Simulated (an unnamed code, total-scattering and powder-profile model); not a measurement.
**Cell from a noisy scan: NiBiAs**

Simulated profile: kinematic lines, pseudo-Voigt shape with a Gaussian part from the instrument and a Lorentzian part 0.9λ/(D cos θ) + 4ε tan θ from the sample; no absorption or asymmetry.

Set-up: Cu Kα1+Kα2 X-rays, λ = 1.5406 Å (Kα1); 5° to 115° in steps of 0.013°; instrument width H² = U tan²θ + V tan θ + W with U = 0.0187, V = -0.00261, W = 0.00671 deg²; strongest peak 100000 counts, Poisson noise, background 0.5 % of it at low angle. The phase is pure NiBiAs. A made-up structure: cell and coordinates come from a PBEsol relaxation of a made-up starting structure. Peaks picked from the smoothed scan:

```
 2θ (°)  height  FWHM (°)
 21.325     2.7     0.364
 25.645    24.7     0.383
 33.587   100.0     0.413
 43.432    12.1     0.397
 45.212    30.7     0.458
 51.128     6.7     0.504
 52.691     3.1     0.420
 57.478    16.5     0.515
 64.488    16.5     0.555
 70.611     2.2     0.473
 71.883     2.2     0.453
 73.401     6.7     0.567
 75.958    11.4     0.631
 83.441     3.2     0.679
 87.869     2.1     0.732
 90.543     3.1     0.730
 99.173     3.8     0.894
100.467     2.2     0.528
107.741     4.1     0.949
110.378     3.9     0.898
112.910     2.8     0.900
```

Picked widths are read at half the prominence, so those of peaks with close neighbours or at the end of the range are artefacts. Each line has a Kα2 partner, which isn't picked apart here.

**Task.** Index the well-separated peaks and refine the cell.

On hexagonal axes (1/d² = 4(h² + hk + k²)/(3a²) + l²/c²) the peaks free of neighbours at other d are 21.325° = 001, 25.645° = 100, 33.587° = 101, 43.432° = 002, 45.212° = 110, 52.691° = 200, 57.478° = 201, 64.488° = 112, 73.401° = 103, 75.958° = 211, 90.543° = 203, 110.378° = 311, 112.910° = 114. Least squares on the picked positions gives a = 4.0089 Å, c = 4.1654 Å, r.m.s. 0.0143° in 2θ. The other picked peaks are weak, overlap or lie at the end of the range, and are left out of the fit. Where Kα1 and Kα2 aren't resolved the maximum lies above the Kα1 position, which biases the cell low.

The simulation used a = 4.0110 Å, c = 4.1666 Å in P-6m2, with crystallites of 25 nm and microstrain 0.0005; 28 lines above 0.2 % of the strongest lie in the range and 21 maxima were picked. The fitted edges miss the true ones by up to 0.0021 Å.

In the true structure no condition holds for general hkl: the lattice is primitive. The space group sets no further condition on zones or rows. Absences alone leave P3, P-3, P312, P321, P3m1, P31m, P-31m, P-3m1, P6, P-6, P6/m, P622, P6mm, P-6m2, P-62m and P6/mmm; intensities must choose among them.

The run (unnamed code, cell relaxation, PBEsol, spin-polarised, NiBiAs, 3 atoms, k-mesh 8×8×7, cutoff 420 eV) took 34 s on 4 threads of Arm Neoverse V1, shared host.

[Logs are printed without paths, hosts, clocks, repeated set-up lines and the standing remarks that a program may print on its own settings, such as how far it seeks lower states.]

[A formula made up here can match a known compound.]
